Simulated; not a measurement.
# I on Au(111), fcc start, 2x2 cell: work function, bands and core levels, part 3 of 4

Aim: how the adsorbate changes the work function, the valence spectrum and the core levels in I on Au(111), fcc start, 2x2 cell.

DFT, PBE, plane-wave PAW, scalar-relativistic; PAW set soft_1 (the session's first sound run).

So far, work function, upper face (eV): step 2 (the clean face) 5.26; step 3 (relaxing the atoms) 4.95.

**4. Layer-resolved bands, DOS and potential (continued)**

Regions along c: top from 13.6 to 21.0 Å, middle from 10.5 to 13.6 Å, bottom from 3.5 to 10.5 Å.

The largest force component on a free atom is 0.002 eV/Å, so the atoms are at rest for these settings too. At the Fermi level the DOS is 6.15 states/eV a cell.

**5. With spin–orbit coupling**

This step: DFT, PBE, plane-wave PAW, with spin-orbit coupling; PAW set soft_1.

Spin–orbit coupling splits and shifts levels of heavy atoms, so the bands are solved again with spinors.

Contents of input.yaml:

```yaml
crystal:
  lattice:
    - [5.8831284195, 0.0, 0.0]
    - [2.9415642097, 5.094938665, 0.0]
    - [0.0, 0.0, 24.1553313595]
  atoms:
    - { symbol: I, position: [0.1669247546, 0.1666676094, 0.7055068019] }
    - { symbol: Au, position: [-0.0034893392, -0.003564759, 0.6089678519] }
    - { symbol: Au, position: [0.507265827, -0.0035955939, 0.6089811072] }
    - { symbol: Au, position: [-0.0035048885, 0.5071598321, 0.6089745025] }
    - { symbol: Au, position: [0.5000717808, 0.4999997977, 0.6028013083] }
    - { symbol: Au, position: [0.8364040846, 0.3318117136, 0.5074138552] }
    - { symbol: Au, position: [0.3318393708, 0.3318116397, 0.5074159646] }
    - { symbol: Au, position: [0.8333501496, 0.833333201, 0.5111275393] }
    - { symbol: Au, position: [0.3318393582, 0.8363765277, 0.507414916] }
    - { symbol: Au, position: [0.166666667, 0.166666667, 0.409920981] }
    - { symbol: Au, position: [0.666666667, 0.166666667, 0.409920981] }
    - { symbol: Au, position: [0.166666667, 0.666666667, 0.409920981] }
    - { symbol: Au, position: [0.666666667, 0.666666667, 0.409920981] }
    - { symbol: Au, position: [0.0, 0.0, 0.310490462] }
    - { symbol: Au, position: [0.5, 0.0, 0.310490462] }
    - { symbol: Au, position: [0.0, 0.5, 0.310490462] }
    - { symbol: Au, position: [0.5, 0.5, 0.310490462] }
kpoints:
  mp_grid: { grid: [6, 6, 1] }
  band_path:
    path:
      - [0.6666666666667, 0.3333333333333, 0.0]
      - [0.0, 0.0, 0.0]
      - [0.5, 0.0, 0.0]
      - [0.6666666666667, 0.3333333333333, 0.0]
    npoints: 20
scf:
  occupations: { method: fermi_dirac, width: 0.05 }
  n_extra_bands: 42
hamiltonian:
  xc: pbe
  pseudopotentials: { kind: paw_fr, paw: { folder: soft_1 } }
output:
  forces: true
  write_potential: true
  volumetric_format: []
  fatbands: true
efield:
  axis: 3
  dipole_correction: true
magnetization:
  noncollinear: true
  spin_orbit: true
```

Started as:

```bash
$ dft run input.yaml --threads 8 --pin off --max-ram 40960MiB --backend cuda --events-out ev --progress --plain --runs-dir out
```

Numbers of over 12 decimals in the logs are rounded to 6 here.

Log:

```text
[...]
non-collinear run that drives no moment, with spin-orbit: no starting moment large enough to seed its density (crystal.atoms[].spin), no starting occupations that ask for one, no magnetisation constraint and no magnetic field, so the semilocal B_xc is pinned to zero
[...]
Crystal: 17 atoms, lattice volume = 724.036 Å³
Basis set: ecut = 420 eV, 14073 PW (Γ), exchange–correlation on 80×80×324 points (8 copies of the dense FFT grid, shifted against one another)
Bands: 363, of which v1, the nominal top of the filled ones, is band 321 counted from 1 (320 counted from 0)
Symmetry: 1 space group operations + 1 with time reversal
[...]
k-points: 20 of 36 (time reversal used)
Projection manifold: j_resolved (fully-relativistic pseudo-atomic orbitals)
[...]
SCF iter   1: F=—  HF=-218539.000225 eV  |F-HF|=—  |Δ(HF+E_count)|=         —  Δρ=4.63e-2  dr2=2.03e1  dr2_m=0.00e0 (ungated)  ethr=3.10e-3  |M|=0.00e0 ∫|m|=0.00e0 μB  |m|>n=0.0e0 m-floor=0.0e0 τ_xc=0.0e0  β_m=1.00  p=-0.000 e·Å  D=-4.21e-8 V/Å  ΔV_dip=0.00 eV  dr2_dipole=3.31e-2  V_vac-E_F(+/−)=4.12/4.12 eV  ⟨swp⟩=6.8  Hψ=34517  notcnv=0  defer=413
[...]
spin=Noncollinear: LDOS preconditioning applied to the charge; magnetization (m_x, m_y, m_z) channels mix plain (no charge-response kernel on spin).
SCF iter   2: F=—  HF=-218538.035299 eV  |F-HF|=—  |Δ(HF+E_count)|=   9.65e-1  Δρ=4.51e-2  dr2=1.34e1  dr2_m=0.00e0 (ungated)  ethr=3.10e-3  |M|=0.00e0 ∫|m|=0.00e0 μB  |m|>n=0.0e0 m-floor=0.0e0 τ_xc=0.0e0  β_m=0.77  p=0.026 e·Å  D=6.45e-3 V/Å  ΔV_dip=-0.16 eV  dr2_dipole=4.28e-2  V_vac-E_F(+/−)=5.00/5.15 eV  ⟨swp⟩=3.0  Hψ=16202  notcnv=0  defer=554
SCF iter   3: F=—  HF=-218533.904516 eV  |F-HF|=—  |Δ(HF+E_count)|=    4.13e0  Δρ=4.47e-3  dr2=3.37e-1  dr2_m=0.00e0 (ungated)  ethr=3.10e-3  |M|=0.00e0 ∫|m|=0.00e0 μB  |m|>n=0.0e0 m-floor=0.0e0 τ_xc=0.0e0  β_m=0.73  p=0.050 e·Å  D=1.26e-2 V/Å  ΔV_dip=-0.30 eV  dr2_dipole=4.58e-3  V_vac-E_F(+/−)=4.97/5.28 eV  ⟨swp⟩=2.5  Hψ=13566  notcnv=0  defer=566
[...]
SCF 1 converged in 10 iterations: F = -218533.852951 eV  dr2 = 5.48e-8
[...]
SCF converged after 10 iterations
[...]
```

Run time: 29 s. Hardware: 1 × NVIDIA GB200 with 8 threads of Arm Neoverse V2, shared host; peak memory 16 GiB; 2.9 min of CPU time.

Numbers from this step:

| Quantity | Value |
| --- | --- |
| free energy | -218533.8530 eV |
| energy at zero smearing | -218533.8215 eV |
| smearing term TS | 0.06281 eV |
| Fermi energy | 5.204 eV |
| work function, upper face | 4.889 eV |
| work function, lower face | 5.176 eV |

Electronic bands along the path, in eV, zero at the Fermi level; # counts the bands kept:

```csv
point,#105,#106,#107,#108,#109,#110,#111,#112
K,-0.58,-0.57,-0.47,-0.44,0.05,0.10,1.21,1.26
halfway,-0.76,-0.66,0.16,0.20,0.28,0.30,0.64,0.80
Γ,0.03,0.03,0.49,0.49,0.86,0.86,0.87,0.87
halfway,-0.07,-0.07,0.03,0.06,0.17,0.22,0.46,0.47
M,-0.08,-0.08,-0.03,-0.03,0.52,0.52,0.54,0.54
halfway,-0.74,-0.69,-0.29,-0.26,0.39,0.48,0.99,1.00
K,-0.58,-0.57,-0.47,-0.44,0.05,0.10,1.21,1.26
```

Of the projections kept (adsorbate, layer 1, layer 2, layer 3, remaining atoms, not projected), the largest for each band there; the rest of the weight can lie on other orbitals:

```
point                  #105                #106                  #107                #108                  #109                  #110                  #111                  #112
    K  remaining atoms 0.25        layer 1 0.27  remaining atoms 0.22        layer 1 0.25        adsorbate 0.23          layer 1 0.23          layer 2 0.29          layer 2 0.29
    Γ    not projected 0.74  not projected 0.74    not projected 0.72  not projected 0.72    not projected 0.43    not projected 0.43    not projected 0.42    not projected 0.42
    M          layer 2 0.34        layer 2 0.34          layer 3 0.37        layer 3 0.37  remaining atoms 0.34  remaining atoms 0.34  remaining atoms 0.31  remaining atoms 0.31
    K  remaining atoms 0.25        layer 1 0.27  remaining atoms 0.22        layer 1 0.25        adsorbate 0.23          layer 1 0.23          layer 2 0.29          layer 2 0.29
```

Side by side:

```csv
quantity,this run,base run,difference
"work function, upper face (eV)",4.8887,4.9484,-0.0597
"work function, lower face (eV)",5.1762,5.1458,0.0304
```

The two runs differ clearly in the work function, upper face: 4.89 eV against 4.95 eV.

**6. Before relaxation**

This step: DFT, PBE, plane-wave PAW, scalar-relativistic; PAW set soft_1.

The unrelaxed cell shows how much of the result comes from relaxation.

Contents of input.yaml:

```yaml
crystal:
  lattice:
    - [5.8831284195, 0.0, 0.0]
    - [2.9415642097, 5.094938665, 0.0]
    - [0.0, 0.0, 24.1553313595]
  atoms:
    - { symbol: I, position: [0.168223494, 0.166666667, 0.689509538] }
    - { symbol: Au, position: [0.0, 0.0, 0.608782018] }
    - { symbol: Au, position: [0.5, 0.0, 0.608782018] }
    - { symbol: Au, position: [0.0, 0.5, 0.608782018] }
    - { symbol: Au, position: [0.5, 0.5, 0.608782018] }
    - { symbol: Au, position: [0.833333333, 0.333333333, 0.509351499] }
    - { symbol: Au, position: [0.333333333, 0.333333333, 0.509351499] }
    - { symbol: Au, position: [0.833333333, 0.833333333, 0.509351499] }
    - { symbol: Au, position: [0.333333333, 0.833333333, 0.509351499] }
    - { symbol: Au, position: [0.166666667, 0.166666667, 0.409920981] }
    - { symbol: Au, position: [0.666666667, 0.166666667, 0.409920981] }
    - { symbol: Au, position: [0.166666667, 0.666666667, 0.409920981] }
    - { symbol: Au, position: [0.666666667, 0.666666667, 0.409920981] }
    - { symbol: Au, position: [0.0, 0.0, 0.310490462] }
    - { symbol: Au, position: [0.5, 0.0, 0.310490462] }
    - { symbol: Au, position: [0.0, 0.5, 0.310490462] }
    - { symbol: Au, position: [0.5, 0.5, 0.310490462] }
kpoints:
  mp_grid: { grid: [6, 6, 1] }
scf:
  occupations: { method: fermi_dirac, width: 0.05 }
  n_extra_bands: 20
hamiltonian:
  xc: pbe
  pseudopotentials: { kind: paw, paw: { folder: soft_1 } }
output:
  forces: true
  write_potential: true
  volumetric_format: []
  dos:
    projected:
      site_lists:
        adsorbate: [0]
        layer_1: [1, 2, 3, 4]
        layer_2: [5, 6, 7, 8]
        layer_3: [9, 10, 11, 12]
        other_layers: [13, 14, 15, 16]
    de: 0.05
    e_range: [-30, 12]
    method: { smearing: { sigma: 0.15, scheme: gaussian } }
  eigenstates:
    kpoints:
      - [0.33333333, -0.33333333, 0.0]
      - [0.25, -0.375, 0.0]
      - [0.16666667, -0.41666667, 0.0]
      - [0.08333333, -0.45833333, 0.0]
      - [0.0, 0.5, 0.0]
      - [-0.08333333, 0.45833333, 0.0]
      # [... 29 more points ...]
      - [0.25, 0.5, 0.0]
      - [0.29166667, -0.41666667, 0.0]
    e_range: [-8.0, 4.0]
    unfold:
      supercell_matrix: [[2, 0, 0], [0, 2, 0], [0, 0, 1]]
      layers:
        axis: 3
        edges: [0.144896, 0.434778, 0.434878, 0.56512, 0.56522, 0.855103]
efield:
  axis: 3
  dipole_correction: true
```

Log:

```text
[...]
Crystal: 17 atoms, lattice volume = 724.036 Å³
Basis set: ecut = 420 eV, 14073 PW (Γ), exchange–correlation on 80×80×324 points (8 copies of the dense FFT grid, shifted against one another)
Bands: 181, of which v1, the nominal top of the filled ones, is band 161 counted from 1 (160 counted from 0)
Symmetry: 1 space group operations
[...]
k-points: 20 of 36 (time reversal used)
[...]
SCF iter   1: F=—  HF=-217933.399477 eV  |F-HF|=—  |Δ(HF+E_count)|=         —  Δρ=4.00e-2  dr2=1.47e1  ethr=3.10e-3  p=-0.000 e·Å  D=-2.34e-6 V/Å  ΔV_dip=0.00 eV  dr2_dipole=7.48e-1  V_vac-E_F(+/−)=4.17/4.17 eV  ⟨swp⟩=6.8  Hψ=14800  notcnv=0  defer=21
[...]
SCF iter   6: F=—  HF=-217929.664069 eV  |F-HF|=—  |Δ(HF+E_count)|=   3.83e-3  Δρ=2.36e-4  dr2=3.88e-4  ethr=2.92e-6  p=0.149 e·Å  D=3.73e-2 V/Å  ΔV_dip=-0.90 eV  dr2_dipole=9.22e-6  V_vac-E_F(+/−)=4.23/5.13 eV  ⟨swp⟩=2.1  Hψ=5228  notcnv=0  defer=214
[...]
SCF 1 converged in 10 iterations: F = -217929.660496 eV  dr2 = 5.96e-8
[...]
SCF converged after 10 iterations
[...]
```

Wall time 7.3 s (1 × NVIDIA GB200 with 8 threads); peak memory 3.7 GiB.

Numbers from this step:

```yaml
free_energy: -217929.6605 eV
energy_at_zero_smearing: -217929.6357 eV
smearing_term_ts: 0.04959 eV
fermi_energy: 5.438 eV
share_of_occupied_states_in_no_projected_shell: 0.0125 of the occupied states in the window
dos_at_the_fermi_level: 6.169 states/eV/cell
work_function_upper_face: 4.224 eV
work_function_lower_face: 5.125 eV
```

A(k,E), total over k along the path and E. Zero: Fermi level.

Values in eV⁻¹, 12 rows by 16 columns, each cell a mean:
```
2.5 0.8 0.7 0.2 0.5 0.2 0.1 0.2 0.3 0.3 0.2 0.8 0.7 0.6 1.9 2.8
0.8 0.8 0.5 0.5 0.3 0.4 0.2 0.2 0.5 0.3 0.7 0.5 1.1 2.0 2.1 0.7
0.3 1.2 0.7 0.5 0.5 0.5 0.4 0.5 0.5 0.6 0.4 0.6 1.8 1.8 0.4 0.2
0.2 0.7 0.9 0.7 0.5 0.6 0.7 0.7 0.6 0.5 0.7 0.8 1.2 0.5 0.2 0.2
0.3 0.4 1.4 0.8 0.8 0.6 0.7 0.6 0.6 0.7 0.6 1.2 0.7 0.4 0.4 0.3
3.1 3.0 3.3 3.2 2.2 2.5 2.9 2.7 2.2 2.1 3.5 6.5 6.5 5.3 3.5 3.1
3.7 3.5 3.5 4.8 4.7 5.1 5.8 5.6 4.8 5.2 6.2 3.4 2.7 3.6 4.1 3.6
4.3 4.5 4.3 4.4 6.7 6.5 5.0 5.5 7.2 6.9 4.6 3.3 2.9 3.1 4.1 4.3
5.3 5.2 5.2 5.4 5.6 6.3 7.2 6.9 5.7 4.5 3.6 3.3 3.4 3.4 3.9 5.1
4.9 4.8 4.5 4.0 2.2 0.6 0.4 0.4 0.9 2.8 3.1 2.7 2.4 3.1 4.8 5.0
0.7 1.0 1.8 1.7 1.6 1.9 1.4 1.6 2.0 1.7 2.6 3.5 3.9 3.2 1.5 0.7
0.1 0.1 0.2 0.8 1.2 1.3 1.1 1.2 1.1 1.3 0.7 0.4 0.3 0.3 0.2 0.1
```
Columns: k along the path (Å⁻¹) from 0 to 3.37; rows upwards: E (eV) from -7.7 to 3.07.

Peaks of A(k,E) at the labelled points: for each region the eleven nearest the zero at most, each over 6 % of that point's highest, less those above the energy where the solved bands run out; weight and spread sum the levels within three half widths or 0.3 eV, so near peaks share levels. Peaks of the spectral function, the first 40 of 130 rows:

```
point  weight on  E (eV)  A (1/eV)  weight near the peak  rms spread of levels (eV)
    K      total   -3.72     9.401                 2.544                      0.053
    K      total   -3.18     7.463                 3.381                      0.131
    K      total   -2.94     6.268                 3.333                      0.134
    K      total    -2.4     3.169                 2.298                      0.115
    K      total   -2.16     8.426                 3.199                      0.107
    K      total   -1.66      1.28                 0.385                      0.103
    K      total   -0.52      0.87                 0.198                      0.001
    K      total    2.06     0.982                 0.181                          0
    K      total    2.52     4.758                 2.761                      0.098
    K      total    2.68     6.534                 2.761                      0.098
    K      total     3.1     4.051                 0.919                          0
    K        top   -2.42     1.147                 0.474                      0.157
    K        top   -2.16     0.828                 0.419                      0.133
    K        top   -1.84     0.528                 0.278                      0.141
    K        top   -1.64     0.776                 0.252                      0.097
    K        top   -1.34     0.205                  0.03                          0
    K        top   -0.52     0.783                 0.192                      0.001
    K        top    0.24     0.265                  0.06                          0
    K        top     1.2     0.386                 0.155                      0.072
    K        top    1.32     0.432                 0.155                      0.072
    K        top    2.06     0.627                 0.136                          0
    K        top    2.52     2.092                 0.662                      0.075
    K     middle    -5.5     3.846                 1.448                      0.103
    K     middle   -5.12     2.344                 1.068                      0.152
    K     middle   -4.92     1.925                 1.138                       0.16
    K     middle    -4.8     1.653                 0.858                       0.16
    K     middle    -4.5     1.005                 0.788                      0.219
    K     middle   -4.14     1.564                 0.584                      0.091
    K     middle   -3.78     0.495                 0.121                       0.11
    K     middle   -3.18     3.403                  1.18                      0.106
    K     middle   -2.14     2.719                 1.036                      0.126
    K     middle    2.68     3.295                 1.131                      0.077
    K     middle    3.08     0.354                 0.048                          0
    K     bottom    -5.3     2.033                  1.55                      0.186
    K     bottom      -5     3.819                 2.101                      0.149
    K     bottom   -4.78     4.189                 1.744                      0.123
    K     bottom   -4.34     2.567                 0.976                      0.112
    K     bottom   -4.16     2.075                 0.933                        0.1
    K     bottom   -3.72     8.019                  1.99                      0.011
    K     bottom   -3.18     2.287                 1.409                      0.119
```

This run's widths, added to any smearing of the DOS itself: Gaussian 0.45 eV, Lorentzian 0.1 eV plus 0.05 an eV of depth. The intensity by binding energy, zero at the Fermi level; values in % of the maximum within 13 eV:

| binding energy (eV) | 21.2 eV | 100 eV | 900 eV | 1486.7 eV | 9251.7 eV |
| --- | --- | --- | --- | --- | --- |
| -1.0 | 1.12 | 0.972 | 1.02 | 1.01 | 1.06 |
| -0.5 | 1.76 | 1.43 | 1.53 | 1.52 | 1.66 |
| 0.0 | 7.64 | 4.92 | 5.68 | 5.52 | 7.12 |
| 0.5 | 12.6 | 7.65 | 8.56 | 8.26 | 10.2 |
| 1.0 | 19.4 | 12.1 | 13.7 | 13.4 | 15.4 |
| 1.5 | 46.7 | 33.9 | 37.1 | 36.7 | 38.2 |
| 2.0 | 80.6 | 69.2 | 79.2 | 80.1 | 82.1 |
| 2.5 | 84.5 | 79.8 | 85.1 | 85.7 | 87.0 |
| 3.0 | 90.0 | 87.5 | 88.7 | 88.8 | 89.2 |
| 3.5 | 90.0 | 88.5 | 88.7 | 88.7 | 89.2 |
| 4.0 | 99.0 | 98.2 | 99.1 | 99.2 | 99.5 |
| 4.5 | 92.6 | 92.4 | 90.3 | 89.8 | 88.8 |
| 5.0 | 78.2 | 75.1 | 73.6 | 72.9 | 72.3 |
| 5.5 | 68.8 | 64.1 | 64.0 | 63.5 | 64.3 |
| 6.0 | 58.0 | 51.2 | 51.3 | 50.4 | 52.8 |
| 6.5 | 38.8 | 31.7 | 30.8 | 29.8 | 32.9 |
| 7.0 | 18.6 | 14.3 | 13.9 | 13.2 | 16.2 |
| 7.5 | 8.09 | 6.12 | 6.34 | 6.00 | 8.36 |
| 8.0 | 4.00 | 3.16 | 3.44 | 3.28 | 4.92 |
| 8.5 | 2.30 | 1.93 | 2.14 | 2.06 | 3.16 |
| 9.0 | 1.51 | 1.33 | 1.42 | 1.38 | 1.92 |
| 9.5 | 1.09 | 0.991 | 1.01 | 0.985 | 1.20 |
| 10.0 | 0.844 | 0.796 | 0.800 | 0.776 | 0.907 |
| 10.5 | 0.682 | 0.670 | 0.666 | 0.643 | 0.748 |
| 11.0 | 0.565 | 0.588 | 0.578 | 0.554 | 0.654 |
| 11.5 | - | 0.542 | 0.525 | 0.496 | 0.606 |
| 12.0 | - | 0.536 | 0.507 | 0.469 | 0.607 |
| 12.5 | - | 0.589 | 0.541 | 0.483 | 0.684 |
| 13.0 | - | 0.781 | 0.689 | 0.584 | 0.937 |
| 13.5 | - | 1.44 | 1.22 | 0.972 | 1.78 |
| 14.0 | - | 3.54 | 2.91 | 2.24 | 4.47 |
| 14.5 | - | 4.43 | 3.63 | 2.77 | 5.62 |
| 15.0 | - | 1.97 | 1.63 | 1.27 | 2.48 |
| 15.5 | - | 0.840 | 0.713 | 0.574 | 1.04 |
| 16.0 | - | 0.484 | 0.422 | 0.353 | 0.585 |

From the Fermi level. Planar mean, electrostatic potential against z:

| z (Å) | planar mean, electrostatic potential (eV) |
| --- | --- |
| 0.0 | 4.67 |
| 0.5 | 4.86 |
| 1.0 | 5.05 |
| 1.5 | 5.12 |
| 2.0 | 5.12 |
| 2.5 | 5.12 |
| 3.0 | 5.12 |
| 3.5 | 5.12 |
| 4.0 | 5.12 |
| 4.5 | 5.11 |
| 5.0 | 5.07 |
| 5.5 | 4.90 |
| 6.0 | 4.17 |
| 6.5 | 0.928 |
| 7.0 | -9.88 |
| 7.5 | -15.5 |
| 8.0 | -9.97 |
| 8.5 | 0.107 |
| 9.0 | -1.51 |
| 9.5 | -12.1 |
| 10.0 | -15.5 |
| 10.5 | -8.01 |
| 11.0 | 0.602 |
| 11.5 | -3.26 |
| 12.0 | -13.6 |
| 12.5 | -14.8 |
| 13.0 | -5.75 |
| 13.5 | 0.754 |
| 14.0 | -5.61 |
| 14.5 | -14.9 |
| 15.0 | -14.0 |
| 15.5 | -4.08 |
| 16.0 | -0.733 |
| 16.5 | -0.777 |
| 17.0 | -0.501 |
| 17.5 | 1.89 |
| 18.0 | 3.73 |
| 18.5 | 4.11 |
| 19.0 | 4.20 |
| 19.5 | 4.22 |
| 20.0 | 4.22 |
| 20.5 | 4.22 |
| 21.0 | 4.22 |
| 21.5 | 4.22 |
| 22.0 | 4.22 |
| 22.5 | 4.22 |
| 23.0 | 4.24 |
| 23.5 | 4.43 |
| 24.0 | 4.62 |

Spectra as before, but with a recipe of its own (widths, and in some runs the light), which changes peak heights and what is resolved: Gaussian 0.45 eV, Lorentzian 0.1 eV plus 0.05 times the binding energy, linear light, analyser at 0°, emission 60° from the normal, Fermi edge at 77 K; some photon energies differ too.

Levels are drawn here with a half width of 0.08 eV, so heights of A(k,E) don't compare between steps with other widths.

Side by side:

```
                               quantity  this run  base run  difference
         work function, upper face (eV)    4.2241    4.9484      -0.724
         work function, lower face (eV)    5.1249    5.1458     -0.0209
DOS at the Fermi level (states/eV/cell)    6.1692    6.1546      0.0146
```

The two runs differ clearly in the work function, upper face: 4.22 eV against 4.95 eV.

[end of part 3 of 4]

[Logs are printed without paths, hosts, clocks, repeated set-up lines and the standing remarks that a program may print on its own settings, such as how far it seeks lower states.]

[Hosts, paths, dates, database ids (printed as entryN), source tags and the programs' standing remarks are cut or masked in the printed files.]

[Maps of the electrostatic potential energy from the program leave out the sawtooth potential of an applied field or a dipole correction, so their vacuum need not be flat; work functions include it.]
